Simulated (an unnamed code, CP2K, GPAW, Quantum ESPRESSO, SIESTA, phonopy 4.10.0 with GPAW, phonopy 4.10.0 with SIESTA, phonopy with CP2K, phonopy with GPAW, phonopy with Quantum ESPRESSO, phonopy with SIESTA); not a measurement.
# TaSb (Pm-3m): zone-centre modes from displaced atoms, part 2 of 3

Is this structure of TaSb (Pm-3m) stable at the zone centre, and do the programs agree?

Quantum ESPRESSO 7.5; DFT LDA, plane waves, GBRV ultrasoft pseudopotentials (first level; the others are named where they enter).

So far, highest optical zone-centre mode (no LO-TO term) (cm⁻¹): step 5 (force constants by phonopy, Quantum ESPRESSO LDA (own cell)) 154.

The structure was built from a prototype and need not be the compound's stable phase.

## (8) From forces to phonons, GPAW LDA (own cell)

Level of this step: DFT LDA, scalar-relativistic, plane waves, GPAW PAW setups (phonopy 4.10.0 with GPAW).

File phonons.py:

```python
import numpy as np
import phonopy

ph = phonopy.load('phonopy_disp.yaml', produce_fc=False, is_nac=False)
f = np.load('forces.npy')
ph.forces = f - f.mean(axis=1, keepdims=True)
ph.produce_force_constants()
ph.symmetrize_force_constants()
ph.run_qpoints([[0, 0, 0]])
print('THz', np.round(ph.qpoints.frequencies[0], 3))
ph.set_irreps([0, 0, 0], degeneracy_tolerance=0.05)
ph.show_irreps()
```

Run with:

```
$ python phonons.py
```

Output:

```text
THz [-0.    -0.    -0.     4.604  4.604  4.604]

-------------------------------
  Irreducible representations
-------------------------------
q-point: [0. 0. 0.]
Point group: m-3m
Point group at q-point: m-3m

Original rotation matrices:

     1         2         3         4         5         6
 --------  --------  --------  --------  --------  --------
  1  0  0  -1  0  0   0 -1  0   0  1  0  -1  0  0   1  0  0
  0  1  0   0 -1  0   1  0  0  -1  0  0   0 -1  0   0  1  0
  0  0  1   0  0 -1   0  0  1   0  0 -1   0  0  1   0  0 -1

     7         8         9        10        11        12
 --------  --------  --------  --------  --------  --------
  0  1  0   0 -1  0   1  0  0  -1  0  0   0 -1  0   0  1  0
 -1  0  0   1  0  0   0 -1  0   0  1  0  -1  0  0   1  0  0
  0  0  1   0  0 -1   0  0 -1   0  0  1   0  0 -1   0  0  1

    13        14        15        16        17        18
 --------  --------  --------  --------  --------  --------
 -1  0  0   1  0  0   0  1  0   0 -1  0   0  0  1   0  0 -1
  0  1  0   0 -1  0   1  0  0  -1  0  0   1  0  0  -1  0  0
  0  0 -1   0  0  1   0  0 -1   0  0  1   0  1  0   0 -1  0

    19        20        21        22        23        24
 --------  --------  --------  --------  --------  --------
  0  0  1   0  0 -1   0  0  1   0  0 -1   0  0  1   0  0 -1
  0 -1  0   0  1  0  -1  0  0   1  0  0   0  1  0   0 -1  0
  1  0  0  -1  0  0   0 -1  0   0  1  0  -1  0  0   1  0  0

    25        26        27        28        29        30
 --------  --------  --------  --------  --------  --------
  0  0 -1   0  0  1   0  0 -1   0  0  1   0  0 -1   0  0  1
  1  0  0  -1  0  0   0 -1  0   0  1  0  -1  0  0   1  0  0
  0 -1  0   0  1  0  -1  0  0   1  0  0   0  1  0   0 -1  0

    31        32        33        34        35        36
 --------  --------  --------  --------  --------  --------
  0  0 -1   0  0  1   0  1  0   0 -1  0   1  0  0  -1  0  0
[...]
37        38        39        40        41        42
 --------  --------  --------  --------  --------  --------
[...]
43        44        45        46        47        48
 --------  --------  --------  --------  --------  --------
[...]
Transformation matrix:

 1.000  0.000  0.000
 0.000  1.000  0.000
 0.000  0.000  1.000

Rotation matrices after transformation matrix:

     E         i        C4        S4       C4^2       sgh
 --------  --------  --------  --------  --------  --------
[...]
C4        S4       C4^2       sgh       C2        sgd
 --------  --------  --------  --------  --------  --------
[...]
C4^2       sgh       C2        sgd       C3        S6
 --------  --------  --------  --------  --------  --------
[...]
C2        sgd       C3        S6        C4        S4
 --------  --------  --------  --------  --------  --------
[...]
C3        S6        C2        sgd       C3        S6
 --------  --------  --------  --------  --------  --------
[...]
C4        S4        C3        S6        C4        S4
 --------  --------  --------  --------  --------  --------
[...]
0  1  0   0 -1  0   0  0  1   0  0 -1   0  0  1   0  0 -1
  1  0  0  -1  0  0   1  0  0  -1  0  0   0 -1  0   0  1  0

    C3        S6        C2        sgd       C3        S6
 --------  --------  --------  --------  --------  --------
  0 -1  0   0  1  0  -1  0  0   1  0  0   0 -1  0   0  1  0
  0  0  1   0  0 -1   0  0  1   0  0 -1   0  0 -1   0  0  1
 -1  0  0   1  0  0   0  1  0   0 -1  0   1  0  0  -1  0  0

    C2        sgd       C3        S6        C4        S4
 --------  --------  --------  --------  --------  --------
 -1  0  0   1  0  0   0  1  0   0 -1  0   1  0  0  -1  0  0
  0  0 -1   0  0  1   0  0 -1   0  0  1   0  0 -1   0  0  1
  0 -1  0   0  1  0  -1  0  0   1  0  0   0  1  0   0 -1  0

Character table:

  1 (  -0.000): T1u
    ( 3,   0.0) ( 3, 180.0) ( 1,   0.0) ( 1, 180.0) ( 1, 180.0) ( 1,   0.0)
    ( 1,   0.0) ( 1, 180.0) ( 1, 180.0) ( 1,   0.0) ( 1, 180.0) ( 1,   0.0)
    ( 1, 180.0) ( 1,   0.0) ( 1, 180.0) ( 1,   0.0) ( 0,   0.0) ( 0,   0.0)
    ( 1, 180.0) ( 1,   0.0) ( 0,   0.0) ( 0,   0.0) ( 1,   0.0) ( 1, 180.0)
    ( 0,   0.0) ( 0,   0.0) ( 1, 180.0) ( 1,   0.0) ( 0,   0.0) ( 0,   0.0)
    ( 1,   0.0) ( 1, 180.0) ( 0,   0.0) ( 0,   0.0) ( 1,   0.0) ( 1, 180.0)
    ( 0,   0.0) ( 0,   0.0) ( 1, 180.0) ( 1,   0.0) ( 0,   0.0) ( 0,   0.0)
    ( 1, 180.0) ( 1,   0.0) ( 0,   0.0) ( 0,   0.0) ( 1,   0.0) ( 1, 180.0)

  4 (   4.604): T1u
    ( 3,   0.0) ( 3, 180.0) ( 1,   0.0) ( 1, 180.0) ( 1, 180.0) ( 1,   0.0)
    ( 1,   0.0) ( 1, 180.0) ( 1, 180.0) ( 1,   0.0) ( 1, 180.0) ( 1,   0.0)
    ( 1, 180.0) ( 1,   0.0) ( 1, 180.0) ( 1,   0.0) ( 0,   0.0) ( 0,   0.0)
    ( 1, 180.0) ( 1,   0.0) ( 0,   0.0) ( 0,   0.0) ( 1,   0.0) ( 1, 180.0)
    ( 0,   0.0) ( 0,   0.0) ( 1, 180.0) ( 1,   0.0) ( 0,   0.0) ( 0,   0.0)
    ( 1,   0.0) ( 1, 180.0) ( 0,   0.0) ( 0,   0.0) ( 1,   0.0) ( 1, 180.0)
    ( 0,   0.0) ( 0,   0.0) ( 1, 180.0) ( 1,   0.0) ( 0,   0.0) ( 0,   0.0)
    ( 1, 180.0) ( 1,   0.0) ( 0,   0.0) ( 0,   0.0) ( 1,   0.0) ( 1, 180.0)
```

Numbers from this step:

```yaml
highest_optical_zone_centre_mode_no_lo_to_term: 153.6 cm⁻¹
lowest_optical_zone_centre_mode: 153.6 cm⁻¹
```

No LO-TO term; unit eigenvectors of the mass-weighted matrix. Modes at Γ, with each element's share of the kinetic energy:

| mode | frequency (cm⁻¹) | symmetry | Sb % | Ta % |
| --- | --- | --- | --- | --- |
| 1 | 0.0 | T1u | 40 | 60 |
| 2 | 0.0 | T1u | 40 | 60 |
| 3 | 0.0 | T1u | 40 | 60 |
| 4 | 153.6 | T1u | 60 | 40 |
| 5 | 153.6 | T1u | 60 | 40 |
| 6 | 153.6 | T1u | 60 | 40 |

The highest optical mode goes from 153.9 cm⁻¹ in the first level to 153.6 cm⁻¹, in a cell 0.6 % smaller.

## (9) Side by side: Quantum ESPRESSO LDA GBRV ultrasoft 40 (own cell) and GPAW LDA 500 (own cell)

Modes are matched by rank at each shared wavevector, so modes of unlike symmetry can be paired where their order differs.

Numbers from this step:

| Quantity | Value |
| --- | --- |
| root-mean-square difference | 0.3 cm⁻¹ |
| largest difference | 0.3 cm⁻¹ |

Mode numbers are those of the first run; the acoustic modes at Γ are left out. Frequencies side by side, by row:

| q (reciprocal lattice) | mode | Quantum ESPRESSO LDA GBRV ultrasoft 40 (own cell) (cm⁻¹) | GPAW LDA 500 (own cell) (cm⁻¹) |
| --- | --- | --- | --- |
| 0 0 0 | 4 | 153.9 | 153.6 |
| 0 0 0 | 5 | 153.9 | 153.6 |
| 0 0 0 | 6 | 153.9 | 153.6 |

The largest difference on the solved modes is 0.30 cm⁻¹, 0.19 % of the first level's highest frequency.

## (10) The level's own cell, SIESTA LDA DZP

A level has its own equilibrium cell, which is sought here; levels that aren't relaxed below take the first one's cell. Strictly confined atomic orbitals (DZP) keep the basis small; forces then carry an error of the basis and a ripple from the real-space grid.

This step: DFT LDA, numerical atomic orbitals (DZP), PseudoDojo norm-conserving pseudopotentials converted to PSML (SIESTA 5.4.2).

File relax.py:

```python
import os
import numpy as np
from ase.io import read, write
from ase.units import Rydberg
from ase.calculators.siesta import Siesta
from ase.calculators.siesta.parameters import Species
from ase.constraints import FixSymmetry
from ase.optimize import BFGS
from ase.filters import FrechetCellFilter

def calculator(label):
    return Siesta(label='siesta', directory=label, command='mpirun -n 4 siesta < PREFIX.fdf > PREFIX.out', xc='PW92', basis_set='DZP',
                  energy_shift=0.02 * Rydberg, mesh_cutoff=800 * Rydberg, spin='non-polarized', pseudo_path=os.path.abspath('pseudo'), symlink_pseudos=True,
                  species=[Species(symbol=e, basis_set='DZP', pseudopotential=e + '.psml') for e in ['Sb', 'Ta']],
                  fdf_arguments={'kgrid.MonkhorstPack': ['12 0 0 0.0', '0 12 0 0.0', '0 0 12 0.0'], 'SCF.DM.Tolerance': 1e-6, 'MaxSCFIterations': 200, 'SCF.MustConverge': True,
                                 'ElectronicTemperature': '0.1 eV', 'SCF.Mixer.Weight': 0.2, 'SCF.Mixer.History': 8, 'Diag.ParallelOverK': True,
                                 'Grid.CellSampling': ['0.5 0.5 0.0', '0.5 0.0 0.5', '0.0 0.5 0.5']})

atoms = read('POSCAR')
atoms.set_constraint(FixSymmetry(atoms, symprec=1e-3))
atoms.calc = calculator('relax')
opt = BFGS(FrechetCellFilter(atoms), trajectory='relax.traj')
if not opt.run(fmax=0.002, steps=80):
    raise RuntimeError('relaxation not converged')
print('cell', atoms.cell.cellpar().round(4), 'volume per atom', round(atoms.get_volume() / len(atoms), 4))
```

File POSCAR:

```
Sb Ta
 1.0000000000000000
     3.3547180999999981    0.0000000000000000    0.0000000000000000
     0.0000000000000000    3.3547180999999981    0.0000000000000000
     0.0000000000000000    0.0000000000000000    3.3547180999999981
 Sb  Ta 
   1   1
Direct
  0.0000000000000000  0.0000000000000000  0.0000000000000000
  0.5000000000000000  0.5000000000000000  0.5000000000000000
```

Run with:

```
$ python relax.py
```

Output:

```text
[clock times left out]
Step          Energy          fmax
BFGS:    0    -4239.147941        0.445146
BFGS:    1    -4239.154553        0.246424
BFGS:    2    -4239.157538        0.001654
cell [ 3.3309  3.3309  3.3309 90.     90.     90.    ] volume per atom 18.4781
```

Step by step:

| step | energy less that of the first step (eV) | volume (Å³) |
| --- | --- | --- |
| 1 | 0.0000 | 37.75 |
| 2 | -0.0066 | 37.40 |
| 3 | -0.0096 | 36.96 |

| conventional cell, symmetrised | before | after | change |
| --- | --- | --- | --- |
| a (Å) | 3.355 | 3.331 | -0.7 % |
| b (Å) | 3.355 | 3.331 | -0.7 % |
| c (Å) | 3.355 | 3.331 | -0.7 % |
| volume (Å³/atom) | 18.88 | 18.48 | -2.1 % |

Final coordinates:

```xyz
2
Lattice="3.3309 0.0000 0.0000 0.0000 3.3309 0.0000 0.0000 0.0000 3.3309" Properties=species:S:1:pos:R:3 pbc="T T T"
Sb    0.0000    0.0000    0.0000
Ta    1.6655    1.6655    1.6655
```

Worked out from the results:

* volume per atom: 18.48 Å³

Its volume is 2.1 % below that of the first level.

## (11) Forces on displaced atoms, SIESTA LDA DZP (own cell)

File forces.py:

```python
import os
import numpy as np
from ase.io import read, write
from ase.units import Rydberg
from ase.calculators.siesta import Siesta
from ase.calculators.siesta.parameters import Species
from glob import glob

def calculator(label):
    return Siesta(label='siesta', directory=label, command='mpirun -n 4 siesta < PREFIX.fdf > PREFIX.out', xc='PW92', basis_set='DZP',
                  energy_shift=0.02 * Rydberg, mesh_cutoff=800 * Rydberg, spin='non-polarized', pseudo_path=os.path.abspath('pseudo'), symlink_pseudos=True,
                  species=[Species(symbol=e, basis_set='DZP', pseudopotential=e + '.psml') for e in ['Sb', 'Ta']],
                  fdf_arguments={'kgrid.MonkhorstPack': ['12 0 0 0.0', '0 12 0 0.0', '0 0 12 0.0'], 'SCF.DM.Tolerance': 1e-6, 'MaxSCFIterations': 200, 'SCF.MustConverge': True,
                                 'ElectronicTemperature': '0.1 eV', 'SCF.Mixer.Weight': 0.2, 'SCF.Mixer.History': 8, 'Diag.ParallelOverK': True,
                                 'Grid.CellSampling': ['0.5 0.5 0.0', '0.5 0.0 0.5', '0.0 0.5 0.5']})

forces = []
for name in sorted(glob('POSCAR-*')):
    atoms = read(name, format='vasp')
    atoms.calc = calculator(name.replace('POSCAR', 'disp'))
    forces.append(atoms.get_forces())
    print(name, 'energy', round(atoms.get_potential_energy(), 6), 'eV  largest force', round(float(abs(forces[-1]).max()), 5), 'eV/A', flush=True)
np.save('forces.npy', np.array(forces))
```

File POSCAR:

```
Sb Ta
 1.0000000000000000
     3.3309091000000008    0.0000000000000000    0.0000000000000000
     0.0000000000000000    3.3309091000000008    0.0000000000000000
     0.0000000000000000    0.0000000000000000    3.3309091000000008
 Sb  Ta 
   1   1
Direct
  0.0000000000000000  0.0000000000000000  0.0000000000000000
  0.5000000000000000  0.5000000000000000  0.5000000000000000
```

File displace.py:

```python
import phonopy
from phonopy.interface.calculator import read_crystal_structure, write_supercells_with_displacements

cell, info = read_crystal_structure('POSCAR', interface_mode='vasp')
ph = phonopy.Phonopy(cell, supercell_matrix=[1, 1, 1], primitive_matrix='P')
ph.generate_displacements(distance=0.03)
write_supercells_with_displacements('vasp', ph.supercell, ph.supercells_with_displacements)
ph.save('phonopy_disp.yaml')
print(len(ph.supercells_with_displacements), 'displaced supercells of', len(ph.supercell), 'atoms')
```

Run with:

```
$ python displace.py
$ python forces.py
```

Output:

```text
POSCAR-001 energy -4239.116407 eV  largest force 0.22603 eV/A
POSCAR-002 energy -4239.116398 eV  largest force 0.22506 eV/A
```

Numbers from this step:

- net force left over, by displaced cell: 2.20e-4, 8.10e-4 eV/Å

The largest force component is 0.23 eV/Å.

## (12) Force constants by phonopy, SIESTA LDA DZP (own cell)

phonons.py is that of step 8.

Run with:

```
$ python phonons.py
```

Output:

```text
THz [-0.     0.     0.     5.022  5.022  5.022]

-------------------------------
  Irreducible representations
-------------------------------
q-point: [0. 0. 0.]
Point group: m-3m
Point group at q-point: m-3m

Original rotation matrices:

     1         2         3         4         5         6
 --------  --------  --------  --------  --------  --------
  1  0  0  -1  0  0   0 -1  0   0  1  0  -1  0  0   1  0  0
  0  1  0   0 -1  0   1  0  0  -1  0  0   0 -1  0   0  1  0
  0  0  1   0  0 -1   0  0  1   0  0 -1   0  0  1   0  0 -1

     7         8         9        10        11        12
 --------  --------  --------  --------  --------  --------
[...]
13        14        15        16        17        18
 --------  --------  --------  --------  --------  --------
[...]
37        38        39        40        41        42
[...]
43        44        45        46        47        48
[...]
Transformation matrix:

 1.000  0.000  0.000
 0.000  1.000  0.000
 0.000  0.000  1.000

[...]
C4        S4       C4^2       sgh       C2        sgd
[...]
C4^2       sgh       C2        sgd       C3        S6
[...]
C2        sgd       C3        S6        C4        S4
[...]
C3        S6        C2        sgd       C3        S6
[...]
C4        S4        C3        S6        C4        S4
[...]
C3        S6        C2        sgd       C3        S6
 --------  --------  --------  --------  --------  --------
[...]
C2        sgd       C3        S6        C4        S4
 --------  --------  --------  --------  --------  --------
[...]
0  0 -1   0  0  1   0  0 -1   0  0  1   0  0 -1   0  0  1
  0 -1  0   0  1  0  -1  0  0   1  0  0   0  1  0   0 -1  0

Character table:

  1 (   0.000): T1u
    ( 3,   0.0) ( 3, 180.0) ( 1,   0.0) ( 1, 180.0) ( 1, 180.0) ( 1,   0.0)
    ( 1,   0.0) ( 1, 180.0) ( 1, 180.0) ( 1,   0.0) ( 1, 180.0) ( 1,   0.0)
    ( 1, 180.0) ( 1,   0.0) ( 1, 180.0) ( 1,   0.0) ( 0,   0.0) ( 0,   0.0)
[...]
4 (   5.022): T1u
[...]
( 0,   0.0) ( 0,   0.0) ( 1, 180.0) ( 1,   0.0) ( 0,   0.0) ( 0,   0.0)
    ( 1, 180.0) ( 1,   0.0) ( 0,   0.0) ( 0,   0.0) ( 1,   0.0) ( 1, 180.0)
```

Worked out from the results:

```
highest optical zone-centre mode (no LO-TO term) : 167.5 cm⁻¹
lowest optical zone-centre mode                  : 167.5 cm⁻¹
```

No LO-TO term; unit eigenvectors of the mass-weighted matrix. The modes at Γ (shares of kinetic energy by element, %):

| mode | frequency (cm⁻¹) | symmetry | Sb % | Ta % |
| --- | --- | --- | --- | --- |
| 1 | 0.0 | T1u | 40 | 60 |
| 2 | 0.0 | T1u | 40 | 60 |
| 3 | 0.0 | T1u | 40 | 60 |
| 4 | 167.5 | T1u | 60 | 40 |
| 5 | 167.5 | T1u | 60 | 40 |
| 6 | 167.5 | T1u | 60 | 40 |

The highest optical mode goes from 154 cm⁻¹ in the first level to 168 cm⁻¹, in a cell 2.1 % smaller, which alone would push it that way.

## (13) Side by side: Quantum ESPRESSO LDA GBRV ultrasoft 40 (own cell) and SIESTA LDA DZP (own cell)

Numbers from this step:

* root-mean-square difference: 13.64 cm⁻¹
* largest difference: 13.64 cm⁻¹

Optical modes, paired by symmetry label. Frequencies side by side, by row:

| q (reciprocal lattice) | mode | Quantum ESPRESSO LDA GBRV ultrasoft 40 (own cell) (cm⁻¹) | SIESTA LDA DZP (own cell) (cm⁻¹) |
| --- | --- | --- | --- |
| 0 0 0 | 4 | 153.9 | 167.5 |
| 0 0 0 | 5 | 153.9 | 167.5 |
| 0 0 0 | 6 | 153.9 | 167.5 |

The largest difference on the solved modes is 13.6 cm⁻¹, 8.9 % of the first level's highest frequency, on a mode that goes from 154 to 168 cm⁻¹. With one functional a miss of this size is no scatter between programs: it points to the atomic-orbital basis or the pseudopotentials of the second run.

(Part 2 of 3 ends here.)

[Host names and launcher messages were left out of these logs when they were recorded.]

[Logs are printed without paths, hosts, clocks, repeated set-up lines and the standing remarks that a program may print on its own settings, such as how far it seeks lower states.]

[Hosts, paths, dates, database ids (printed as entryN), source tags and the programs' standing remarks are cut or masked in the printed files.]
